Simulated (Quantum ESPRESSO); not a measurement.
# SrTiO3(001), SrO on both faces: a series in the number of cells, part 3 of 16

Aim: how the results for SrTiO3(001), SrO on both faces change with the number of cells.

Quantum ESPRESSO 7.5; plane-wave DFT, PBE, GBRV ultrasoft pseudopotentials.

So far. Step 2 (Relaxing cell and ions of the reference):  The last row is no step: it is a fresh SCF in the final cell with a new plane-wave basis, +0 meV from the row before.

### Step 4. Relaxing the ions, 1 cells

What the set-up leaves free in this member is relaxed.

System of this step: SrTiO3(001), SrO on both faces, 1 cells. The cell holds 7 atoms: 2 Sr, 4 O and 1 Ti. Cell: a = 3.937 Å, b = 3.937 Å, c = 19.924 Å, α = 90.0°, β = 90.0°, γ = 90.0°. It derives from SrTiO3. Vacuum lies along c.

Contents of m0.relax.in:

```
&control
  prefix = 'm0.relax'
  outdir = './out'
  pseudo_dir = './pseudo'
  nstep = 90
  forc_conv_thr = 6e-05
  calculation = 'relax'
  etot_conv_thr = 1e-07
/
&system
  ibrav = 0
  nat = 7
  ntyp = 3
  ecutwfc = 40
  ecutrho = 200
  occupations = 'fixed'
/
&electrons
  conv_thr = 1e-10
  mixing_beta = 0.4
  electron_maxstep = 120
/
&ions
/
ATOMIC_SPECIES
  Sr  87.6200  sr_pbe_v1.uspp.F.UPF
  O   15.9990  o_pbe_v1.2.uspp.F.UPF
  Ti  47.8670  ti_pbe_v1.4.uspp.F.UPF
CELL_PARAMETERS angstrom
  3.93683456500000 0.00000000000000 0.00000000000000
  0.00000000000000 3.93683456500000 0.00000000000000
  0.00000000000000 0.00000000000000 19.92398000662437
ATOMIC_POSITIONS crystal
  Sr  0.000000000000 0.000000000000 0.401203610832
  O   0.500000000000 0.500000000000 0.401203610832
  Ti  0.500000000000 0.500000000000 0.500000000000
  O   0.500000000000 0.000000000000 0.500000000000
  O   0.000000000000 0.500000000000 0.500000000000
  Sr  0.000000000000 0.000000000000 0.598796389168
  O   0.500000000000 0.500000000000 0.598796389168
K_POINTS automatic
  4 4 1 0 0 0
```

Started as:

```console
OMP_NUM_THREADS=1 mpirun -n 8 pw.x -nk 1 -in m0.relax.in > m0.relax.out
```

Log:

```text
[banner, memory and clock lines left out]
Program PWSCF v.7.5 starts

          URL

     Message from routine setup:
     using ibrav=0 with symmetry is DISCOURAGED, use correct ibrav instead

     bravais-lattice index     =            0
     lattice parameter (alat)  =       7.4395  a.u.
     unit-cell volume          =    2083.8528 (a.u.)^3
     number of atoms/cell      =            7
     number of atomic types    =            3
     number of electrons       =        56.00
     number of Kohn-Sham states=           28
     kinetic-energy cutoff     =      40.0000  Ry
     charge density cutoff     =     200.0000  Ry
     scf convergence threshold =      1.0E-10
     mixing beta               =       0.4000
     number of iterations used =            8  plain     mixing
     energy convergence thresh.=      1.0E-07
     force convergence thresh. =      6.0E-05
     Exchange-correlation=  SLA  PW   PBX  PBC
                           (   1   4   3   4   0   0   0)
     nstep                     =           90

     celldm(1)=   7.439539  celldm(2)=   0.000000  celldm(3)=   0.000000
     celldm(4)=   0.000000  celldm(5)=   0.000000  celldm(6)=   0.000000

     crystal axes: (cart. coord. in units of alat)
               a(1) = (   1.000000   0.000000   0.000000 )
               a(2) = (   0.000000   1.000000   0.000000 )
               a(3) = (   0.000000   0.000000   5.060914 )

     reciprocal axes: (cart. coord. in units 2 pi/alat)
               b(1) = (  1.000000  0.000000  0.000000 )
               b(2) = (  0.000000  1.000000  0.000000 )
               b(3) = (  0.000000  0.000000  0.197593 )

     PseudoPot. # 1 for Sr read from file:
     ./pseudo/sr_pbe_v1.uspp.F.UPF
     Pseudo is Ultrasoft + core correction, Zval = 10.0
     Generated by new atomic code, or converted to UPF format
     Using radial grid of  883 points,  6 beta functions with:
                l(1) =   0
                l(2) =   0
                l(3) =   1
                l(4) =   1
                l(5) =   2
                l(6) =   2
     Q(r) pseudized with  6 coefficients,  rinner =    1.400   1.400   1.400
                                                       1.400   1.400

     PseudoPot. # 2 for O  read from file:
     ./pseudo/o_pbe_v1.2.uspp.F.UPF
     Pseudo is Ultrasoft + core correction, Zval =  6.0
     Generated by new atomic code, or converted to UPF format
     Using radial grid of  737 points,  5 beta functions with:
                l(1) =   0
                l(2) =   0
                l(3) =   1
                l(4) =   1
                l(5) =   2
     Q(r) pseudized with  8 coefficients,  rinner =    0.900   0.900   0.900
                                                       0.900   0.900

     PseudoPot. # 3 for Ti read from file:
     ./pseudo/ti_pbe_v1.4.uspp.F.UPF
     Pseudo is Ultrasoft + core correction, Zval = 12.0
     Generated by new atomic code, or converted to UPF format
     Using radial grid of  851 points,  6 beta functions with:
                l(1) =   0
                l(2) =   0
                l(3) =   1
                l(4) =   1
                l(5) =   2
                l(6) =   2
     Q(r) pseudized with  6 coefficients,  rinner =    1.000   1.000   1.000
                                                       1.000   1.000

     atomic species   valence    mass     pseudopotential
     Sr               10.00    87.62000     Sr( 1.00)
     O                 6.00    15.99900     O ( 1.00)
     Ti               12.00    47.86700     Ti( 1.00)

     16 Sym. Ops., with inversion, found

   Cartesian axes

     site n.     atom                  positions (alat units)
         1        Sr     tau(   1) = (   0.0000000   0.0000000   2.0304569  )
         2        O      tau(   2) = (   0.5000000   0.5000000   2.0304569  )
         3        Ti     tau(   3) = (   0.5000000   0.5000000   2.5304569  )
         4        O      tau(   4) = (   0.5000000   0.0000000   2.5304569  )
         5        O      tau(   5) = (   0.0000000   0.5000000   2.5304569  )
         6        Sr     tau(   6) = (   0.0000000   0.0000000   3.0304569  )
         7        O      tau(   7) = (   0.5000000   0.5000000   3.0304569  )

     number of k points=     6
                       cart. coord. in units 2pi/alat
        k(    1) = (   0.0000000   0.0000000   0.0000000), wk =   0.1250000
        k(    2) = (   0.0000000   0.2500000   0.0000000), wk =   0.5000000
        k(    3) = (   0.0000000  -0.5000000   0.0000000), wk =   0.2500000
        k(    4) = (   0.2500000   0.2500000   0.0000000), wk =   0.5000000
        k(    5) = (   0.2500000  -0.5000000   0.0000000), wk =   0.5000000
        k(    6) = (  -0.5000000  -0.5000000   0.0000000), wk =   0.1250000

     Dense  grid:    99549 G-vectors     FFT dimensions: (  36,  36, 180)

     Smooth grid:    71103 G-vectors     FFT dimensions: (  30,  30, 160)

     Check: negative core charge=   -0.000002

     Initial potential from superposition of free atoms

     starting charge      54.9326, renormalised to      56.0000

     negative rho (up, down):  1.297E-01 0.000E+00
     Starting wfcs are   52 randomized atomic wfcs

     per-process dynamical memory:    23.4 Mb

     Self-consistent Calculation

     iteration #  1     ecut=    40.00 Ry     beta= 0.40
     Davidson diagonalization with overlap
     ethr =  1.00E-02,  avg # of iterations =  2.0

     negative rho (up, down):  1.285E-01 0.000E+00

     total energy              =    -389.09573048 Ry
     estimated scf accuracy    <       2.35426053 Ry

     iteration #  2     ecut=    40.00 Ry     beta= 0.40
     Davidson diagonalization with overlap
     ethr =  4.20E-03,  avg # of iterations =  3.2

     negative rho (up, down):  1.293E-01 0.000E+00

     total energy              =    -389.59517882 Ry
     estimated scf accuracy    <       0.17423161 Ry

     iteration #  3     ecut=    40.00 Ry     beta= 0.40
     Davidson diagonalization with overlap
     ethr =  3.11E-04,  avg # of iterations =  3.5

     negative rho (up, down):  1.304E-01 0.000E+00

     total energy              =    -389.60826525 Ry
     estimated scf accuracy    <       0.05498892 Ry

     iteration #  4     ecut=    40.00 Ry     beta= 0.40
     Davidson diagonalization with overlap
     ethr =  9.82E-05,  avg # of iterations =  4.0

     negative rho (up, down):  1.315E-01 0.000E+00

     total energy              =    -389.61568455 Ry
     estimated scf accuracy    <       0.01193915 Ry

     iteration #  5     ecut=    40.00 Ry     beta= 0.40
     Davidson diagonalization with overlap
     ethr =  2.13E-05,  avg # of iterations =  3.3

[...]
Gradient error          =      3.9E-05 Ry/Bohr

     number of scf cycles    =   9
     number of bfgs steps    =   8

     energy             old  =    -389.6336463783 Ry
     energy             new  =    -389.6336505139 Ry

     CASE: energy            _new < energy            _old

     new trust radius        =       0.0002769429 bohr
     new conv_thr            =            1.0E-12 Ry

ATOMIC_POSITIONS (crystal)
Sr               0.0000000000        0.0000000000        0.4090332176
O                0.5000000000        0.5000000000        0.4008084004
Ti               0.5000000000        0.5000000000        0.5000000000
O                0.5000000000        0.0000000000        0.5000000000
O                0.0000000000        0.5000000000        0.5000000000
Sr               0.0000000000        0.0000000000        0.5909667824
O                0.5000000000        0.5000000000        0.5991915996

     XML data file
     NEW-OLD atomic charge density approx. for the potential

     Check: negative core charge=   -0.000002

     negative rho (up, down):  1.347E-01 0.000E+00

     per-process dynamical memory:    47.4 Mb

     Self-consistent Calculation

     iteration #  1     ecut=    40.00 Ry     beta= 0.40
     Davidson diagonalization with overlap
     ethr =  1.00E-06,  avg # of iterations =  2.0

     Threshold (ethr) on eigenvalues was too large:
     Diagonalizing with lowered threshold

     Davidson diagonalization with overlap
     ethr =  1.54E-11,  avg # of iterations =  6.0

     negative rho (up, down):  1.347E-01 0.000E+00

     total energy              =    -389.63365052 Ry
     estimated scf accuracy    <       0.00000002 Ry

     iteration #  2     ecut=    40.00 Ry     beta= 0.40
     Davidson diagonalization with overlap
     ethr =  3.23E-11,  avg # of iterations =  4.8

     negative rho (up, down):  1.347E-01 0.000E+00

     total energy              =    -389.63365053 Ry
     estimated scf accuracy    <       0.00000001 Ry

     iteration #  3     ecut=    40.00 Ry     beta= 0.40
     Davidson diagonalization with overlap
     ethr =  2.16E-11,  avg # of iterations =  4.5

     negative rho (up, down):  1.347E-01 0.000E+00

     total energy              =    -389.63365053 Ry
     estimated scf accuracy    <          8.1E-10 Ry

     iteration #  4     ecut=    40.00 Ry     beta= 0.40
     Davidson diagonalization with overlap
     ethr =  1.45E-12,  avg # of iterations =  3.0

     negative rho (up, down):  1.347E-01 0.000E+00

     total energy              =    -389.63365053 Ry
     estimated scf accuracy    <          2.3E-10 Ry

     iteration #  5     ecut=    40.00 Ry     beta= 0.40
     Davidson diagonalization with overlap
     ethr =  4.07E-13,  avg # of iterations =  4.3

     negative rho (up, down):  1.347E-01 0.000E+00

     total energy              =    -389.63365053 Ry
     estimated scf accuracy    <          2.8E-11 Ry

     iteration #  6     ecut=    40.00 Ry     beta= 0.40
     Davidson diagonalization with overlap
     ethr =  1.00E-13,  avg # of iterations =  3.2

     negative rho (up, down):  1.347E-01 0.000E+00

     total energy              =    -389.63365053 Ry
     estimated scf accuracy    <          3.1E-12 Ry

     iteration #  7     ecut=    40.00 Ry     beta= 0.40
     Davidson diagonalization with overlap
     ethr =  1.00E-13,  avg # of iterations =  1.0

     negative rho (up, down):  1.347E-01 0.000E+00

     total energy              =    -389.63365053 Ry
     estimated scf accuracy    <          1.3E-12 Ry

     iteration #  8     ecut=    40.00 Ry     beta= 0.40
     Davidson diagonalization with overlap
     ethr =  1.00E-13,  avg # of iterations =  1.0

     negative rho (up, down):  1.347E-01 0.000E+00

     End of self-consistent calculation

          k = 0.0000 0.0000 0.0000 (  8979 PWs)   bands (ev):

   -56.0779 -33.2723 -33.2548 -32.4099 -32.4099 -32.2178 -17.6341 -16.4351
   -15.3642 -15.2887 -15.1545 -15.1545 -15.1074 -15.1074 -14.8468 -14.7646
    -2.8608  -2.8608  -2.3681  -1.8818  -1.7657  -1.0215  -1.0215  -0.9330
    -0.9330  -0.2267   0.0067   0.0067

          k = 0.0000 0.2500 0.0000 (  8917 PWs)   bands (ev):

   -56.0774 -33.2689 -33.2435 -32.4371 -32.4085 -32.2202 -17.4400 -16.5495
   -15.6693 -15.6325 -15.3434 -15.1369 -15.0868 -14.8915 -14.4870 -14.3232
    -3.4618  -3.0615  -2.8439  -2.0182  -1.9368  -1.6770  -1.6768  -1.2112
    -0.7758  -0.4781  -0.1901   0.1050

          k = 0.0000-0.5000 0.0000 (  8858 PWs)   bands (ev):

   -56.0769 -33.2659 -33.2320 -32.4634 -32.4070 -32.2228 -17.2843 -16.6605
   -15.9563 -15.6032 -15.3257 -15.1191 -15.0659 -14.9702 -14.1832 -14.0689
    -4.2443  -3.6028  -2.7798  -2.2065  -2.1333  -2.0654  -1.8818  -1.4665
    -1.2402  -0.3640  -0.1036   0.0003

          k = 0.2500 0.2500 0.0000 (  8893 PWs)   bands (ev):

   -56.0769 -33.2604 -33.2340 -32.4418 -32.4357 -32.2207 -17.2109 -16.5472
   -15.7702 -15.6560 -15.3259 -15.2349 -14.9915 -14.9420 -14.4655 -14.3059
    -3.7181  -3.2245  -3.0374  -2.9191  -2.6282  -1.8421  -1.1464  -0.9332
    -0.8838  -0.4229  -0.1682   0.0897

          k = 0.2500-0.5000 0.0000 (  8876 PWs)   bands (ev):

   -56.0764 -33.2520 -33.2245 -32.4684 -32.4405 -32.2212 -16.9844 -16.6332
   -15.7414 -15.4684 -15.4095 -15.3089 -15.2144 -14.7652 -14.4351 -14.3574
    -4.2697  -3.7460  -3.2809  -3.2239  -2.6763  -1.8242  -0.9616  -0.9118
    -0.8132  -0.5839  -0.0576  -0.0091

          k =-0.5000-0.5000 0.0000 (  8852 PWs)   bands (ev):

   -56.0760 -33.2379 -33.2169 -32.4736 -32.4736 -32.2195 -16.6307 -16.6307
   -15.6039 -15.3599 -15.3599 -15.2886 -15.1786 -14.8112 -14.7508 -14.7508
    -4.4740  -4.1835  -4.0335  -2.9985  -2.9985  -1.7619  -0.5640  -0.5640
    -0.3557  -0.3332  -0.0624  -0.0624

     highest occupied level (ev):     0.1050

!    total energy              =    -389.63365053 Ry
     estimated scf accuracy    <          7.6E-14 Ry

     The total energy is the sum of the following terms:
     one-electron contribution =   -2565.63478800 Ry
     hartree contribution      =    1294.27839272 Ry
     xc contribution           =     -83.98246578 Ry
     ewald contribution        =     965.70521053 Ry

     convergence has been achieved in   8 iterations

     negative rho (up, down):  1.347E-01 0.000E+00

     Forces acting on atoms (cartesian axes, Ry/au):

     atom    1 type  1   force =     0.00000000    0.00000000   -0.00000050
     atom    2 type  2   force =     0.00000000    0.00000000   -0.00000107
     atom    3 type  3   force =     0.00000000    0.00000000    0.00000000
     atom    4 type  2   force =     0.00000000    0.00000000    0.00000000
     atom    5 type  2   force =     0.00000000    0.00000000    0.00000000
     atom    6 type  1   force =     0.00000000    0.00000000    0.00000050
     atom    7 type  2   force =     0.00000000    0.00000000    0.00000107

     Total force =     0.000002     Total SCF correction =     0.000000
     SCF correction compared to forces is large: reduce conv_thr to get better values
     Energy error            =      1.4E-08 Ry
     Gradient error          =      1.1E-06 Ry/Bohr

     bfgs converged in  10 scf cycles and   9 bfgs steps
     (criteria: energy <  1.0E-07 Ry, force <  6.0E-05 Ry/Bohr)

     End of BFGS Geometry Optimization

     Final energy             =    -389.6336505283 Ry

     File ./out/m0.relax.bfgs deleted, as requested
Begin final coordinates

ATOMIC_POSITIONS (crystal)
Sr               0.0000000000        0.0000000000        0.4090332176
O                0.5000000000        0.5000000000        0.4008084004
Ti               0.5000000000        0.5000000000        0.5000000000
O                0.5000000000        0.0000000000        0.5000000000
O                0.0000000000        0.5000000000        0.5000000000
Sr               0.0000000000        0.0000000000        0.5909667824
O                0.5000000000        0.5000000000        0.5991915996
End final coordinates

     XML data file, charge density, pseudopotentials, collected wavefunctions

                                        0.00s GPU  (    3548 calls)
```

The job ended after 2.1 min (8 MPI ranks of Arm Neoverse N1, shared host; peak memory 0.9 GiB; 17 min of CPU time).

Step by step:

```tsv
step	energy less that of the first step (eV)	largest force (eV/Å)
1	0.0000	1.3327
2	-0.0907	1.0353
3	-0.1522	0.7300
4	-0.1966	0.2943
5	-0.2073	0.3789
6	-0.2162	0.3216
7	-0.2228	0.1122
8	-0.2238	0.0230
9	-0.2238	0.0010
10	-0.2238	0.0000
```

The atoms that moved most (Å):

```tsv
atom	dx	dy	dz	length
Sr1	0.000	0.000	0.156	0.156
Sr6	0.000	0.000	-0.156	0.156
O7	0.000	0.000	0.008	0.008
O2	0.000	0.000	-0.008	0.008
```

The relaxation lowers the energy by 32 meV an atom.

Numbers from this step:

- free energy: -5301.2359 eV
- valence top, on the run's zero: 0.105 eV

(Part 3 of 16 ends here.)

[Logs are printed without paths, hosts, clocks, repeated set-up lines and the standing remarks that a program may print on its own settings, such as how far it seeks lower states.]

[Hosts, paths, dates, database ids (printed as entryN), source tags and the programs' standing remarks are cut or masked in the printed files.]

[Maps of the electrostatic potential energy from the unnamed code leave out the sawtooth potential of an applied field or a dipole correction, so their vacuum need not be flat; planar profiles and work functions include it.]
